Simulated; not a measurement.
**CuSe2 (1T sheet): how robust is the cRPA U?**

Wanted: the sensitivity and cost of U and J for CuSe2 (1T sheet).

Program: an electronic-structure code. Level of theory: constrained RPA on PBE, plane waves, PAW. Results are calculated unless marked as measured.

Report form: the programs' logs are mostly left out.

## 1. The structure

The cell holds 3 atoms: 1 Cu and 2 Se. Its edges and angles: a = 3.451 Å, b = 3.451 Å, c = 29.782 Å, α = 90.0°, β = 90.0°, γ = 120.0°. Vacuum lies along c.

The structure was relaxed with PBE. The structure was generated from a model, not taken from a measurement. The runs that relaxed it are not among those shown. The program's search for lower electronic states was switched off, so nothing shows that the state found is the lowest. The default PAW set here is soft_2. Its files were made with PBE. The Coulomb interaction is cut off across the vacuum.

## 2. Base: Cu d + anion p, bands v10 to c1, 6×6×1 mesh, medium accuracy

Constrained RPA screens the interaction with every transition except those inside the target bands, which a later many-body model would treat itself.

input.yaml reads:

```yaml
crystal:
  lattice:
    - [-2.44019308, 2.44019308, 0.0]
    - [0.0, -2.44019308, 2.44019308]
    - [17.19467229, 17.19467229, 17.19467229]
  atoms:
    - { symbol: Cu, position: [0.0, 0.0, 0.3188334172] }
    - { symbol: Se, position: [0.3333333333, 0.6666666667, 0.3674061846] }
    - { symbol: Se, position: [0.6666666667, 0.3333333333, 0.2702606498] }
  periodic: [true, true, false]
kpoints:
  mp_grid: { grid: [12, 12, 1] }
hamiltonian:
  xc: pbe
scf:
  occupations: { method: gaussian, width: 0.08 }
  n_extra_bands: 19
  max_iter: 150
  lower_state_search: "off"
output:
  crpa:
    kmesh: [6, 6, 1]
    target_bands: [v10, c1]
    projections: [{ species: Cu, l: d, shell: 3 }, { species: Se, l: p, shell: 4 }]
  local_orbitals:
    kmesh: [12, 12, 1]
    orbitals: [{ species: Cu, l: d, shell: 3 }, { species: Se, l: p, shell: 4 }]
    window: { bands: [v10, c1] }
    seedname: lo
```

Command:

```sh
$ dft run input.yaml --threads 8 --pin off --max-ram 14745MiB --backend cpu --events-out ev --progress --plain --runs-dir out
```

Run time: 8.6 min. Hardware: 8 threads of Arm Neoverse V2, shared host; peak memory 3.2 GiB; 66 min of CPU time.

This step gave:

```yaml
u: 9.802 eV
u_prime_inter_orbital: 8.217 eV
j: 0.7929 eV
bare_v: 27.45 eV
bare_j: 0.9509 eV
stated_bound_on_u: 0.01597 eV
u_over_bare_v: 0.3571
electrons_in_the_window: 19.00
head_of_the_constrained_inverse_dielectric_matrix: 0.7766
least_eigenvalue_of_the_projection_s_overlap: 0.6508
target_functions: 11
bands_in_the_sums: 54
r_m_s_miss_of_the_model_bands: 2.29e-4 eV
width_of_the_target_bands: 7.327 eV
weight_of_the_projected_orbitals_in_the_window: 0.9568
```

On the Cu d shell, screening brings the on-site interaction from 27.4 eV down to U = 9.80 eV.

## 3. Changed: 3×3×1 mesh

input.yaml, the sections that differ from step 2:

```yaml
output:
  crpa:
    kmesh: [3, 3, 1]
    target_bands: [v10, c1]
    projections: [{ species: Cu, l: d, shell: 3 }, { species: Se, l: p, shell: 4 }]
# crystal, kpoints, hamiltonian, scf: as in step 2
```

Wall time 57 s (8 threads); peak memory 3 GiB.

This step gave:

```
U                                                 : 9.458 eV
U prime (inter-orbital)                           : 7.872 eV
J                                                 : 0.7925 eV
bare V                                            : 27.46 eV
bare J                                            : 0.9507 eV
stated bound on U                                 : 0.01724 eV
U over bare V                                     : 0.3444
electrons in the window                           : 19.00
head of the constrained inverse dielectric matrix : 0.6876
least eigenvalue of the projection's overlap      : 0.6750
target functions                                  : 11
bands in the sums                                 : 54
width of the target bands                         : 7.327 eV
weight of the projected orbitals in the window    : 0.9568
```

On the Cu d shell, screening brings the on-site interaction from 27.5 eV down to U = 9.46 eV.

## 4. Changed: accuracy high

Changes to input.yaml since step 3:

```diff
@@ -21,4 +21,5 @@
   crpa:
-    kmesh: [3, 3, 1]
+    kmesh: [6, 6, 1]
     target_bands: [v10, c1]
     projections: [{ species: Cu, l: d, shell: 3 }, { species: Se, l: p, shell: 4 }]
+    accuracy: high
```

The job ended after 9.9 min (8 threads; peak memory 3.3 GiB).

This step gave:

| Quantity | Value |
| --- | --- |
| U | 9.803 eV |
| U prime (inter-orbital) | 8.217 eV |
| J | 0.7929 eV |
| bare V | 27.45 eV |
| bare J | 0.9509 eV |
| stated bound on U | 0.001989 eV |
| U over bare V | 0.3572 |
| electrons in the window | 19.00 |
| head of the constrained inverse dielectric matrix | 0.7766 |
| least eigenvalue of the projection's overlap | 0.6508 |
| target functions | 11 |
| bands in the sums | 54 |
| width of the target bands | 7.327 eV |
| weight of the projected orbitals in the window | 0.9568 |

On the Cu d shell, screening brings the on-site interaction from 27.4 eV down to U = 9.80 eV.

## 5. Changed: sums over states on smooth products

Changes to input.yaml since step 4:

```diff
@@ -24,2 +24,5 @@
     projections: [{ species: Cu, l: d, shell: 3 }, { species: Se, l: p, shell: 4 }]
-    accuracy: high
+    accuracy: sum_over_states
+    pair_densities: pseudo
+    n_empty_bands: 52
+    ecut_chi: 136
```

It took 25 s on 8 threads; peak memory 1.1 GiB.

This variant gives U = 11.79 eV against 9.80 eV. It is a finite sum over empty states with no bound on its error and stays out of the table below.

## 6. Changed: one k-point

Changes to input.yaml since step 5:

```diff
@@ -21,8 +21,4 @@
   crpa:
-    kmesh: [6, 6, 1]
+    kmesh: [1, 1, 1]
     target_bands: [v10, c1]
     projections: [{ species: Cu, l: d, shell: 3 }, { species: Se, l: p, shell: 4 }]
-    accuracy: sum_over_states
-    pair_densities: pseudo
-    n_empty_bands: 52
-    ecut_chi: 136
```

Elapsed: 12 s, on 8 threads; peak memory 2.8 GiB.

The run ended normally, though the input holds a fault or crude settings.

The fault put into this input: one k-point. It printed U = 6.74 eV, which is no property of the model meant.

## 7. Changed: r2SCAN

This step: constrained RPA on r2SCAN, plane waves, PAW.

Changes to input.yaml since step 6:

```diff
@@ -13,3 +13,3 @@
 hamiltonian:
-  xc: pbe
+  xc: r2scan
 scf:
@@ -21,3 +21,3 @@
   crpa:
-    kmesh: [1, 1, 1]
+    kmesh: [6, 6, 1]
     target_bands: [v10, c1]
```

Run time: 18 min. Hardware: 8 threads; peak memory 4.1 GiB.

Numbers from this step:

| Quantity | Value |
| --- | --- |
| U | 10.36 eV |
| U prime (inter-orbital) | 8.756 eV |
| J | 0.8044 eV |
| bare V | 27.63 eV |
| bare J | 0.9600 eV |
| stated bound on U | 0.01687 eV |
| U over bare V | 0.3751 |
| electrons in the window | 19.00 |
| head of the constrained inverse dielectric matrix | 0.7885 |
| least eigenvalue of the projection's overlap | 0.6640 |
| target functions | 11 |
| bands in the sums | 54 |
| width of the target bands | 7.528 eV |
| weight of the projected orbitals in the window | 0.9582 |

On the Cu d shell, screening brings the on-site interaction from 27.6 eV down to U = 10.36 eV.

## 8. Side by side

Times are wall times on 8 threads of Arm Neoverse V2, shared host, good to a factor of about two.

| run | bare V (eV) | U (eV) | J (eV) | bound on U (eV) | width (eV) | time |
| --- | --- | --- | --- | --- | --- | --- |
| target window | 27.45 | 9.802 | 0.793 | 0.0160 | 7.33 | 8.6 min |
| 3×3×1 mesh | 27.46 | 9.458 | 0.792 | 0.0172 | 7.33 | 57 s |
| accuracy high | 27.45 | 9.803 | 0.793 | 0.0020 | 7.33 | 9.9 min |
| r2SCAN | 27.63 | 10.362 | 0.804 | 0.0169 | 7.53 | 18 min |

## 9. Results

```
target window : U 9.80 eV, J 0.79 eV
3×3×1 mesh    : U 9.46 eV, J 0.79 eV
accuracy high : U 9.80 eV, J 0.79 eV
r2SCAN        : U 10.36 eV, J 0.80 eV
```

What this shows: 3×3×1 mesh moves U by −0.34 eV at 0.11 times the time. Accuracy high moves U by +0.001 eV (within the solver's bounds, for the mean over orbitals). r2SCAN moves U by +0.56 eV at 2.1 times the time. The printed bound covers the solver alone, not the mesh, and no denser mesh than the base was run. The parent state is non-magnetic and the interaction static (zero frequency); U depends on the window and the orbitals, so it belongs to this model alone. A window that holds the anion p bands defines a model with explicit ligands; its U belongs to that model and is not the U of DFT+U.

[Paths, hosts, dates, memory and timing lines, banners, echoed tables and standing remarks are left out of the program output.]

[Logs are printed without paths, hosts, clocks, repeated set-up lines and the standing remarks that a program may print on its own settings, such as how far it seeks lower states.]

[Runs of the session that timed out or met a known fault of the program may be left out.]

[Hosts, paths, dates, database ids (printed as entryN), source tags and the programs' standing remarks are cut or masked in the printed files.]
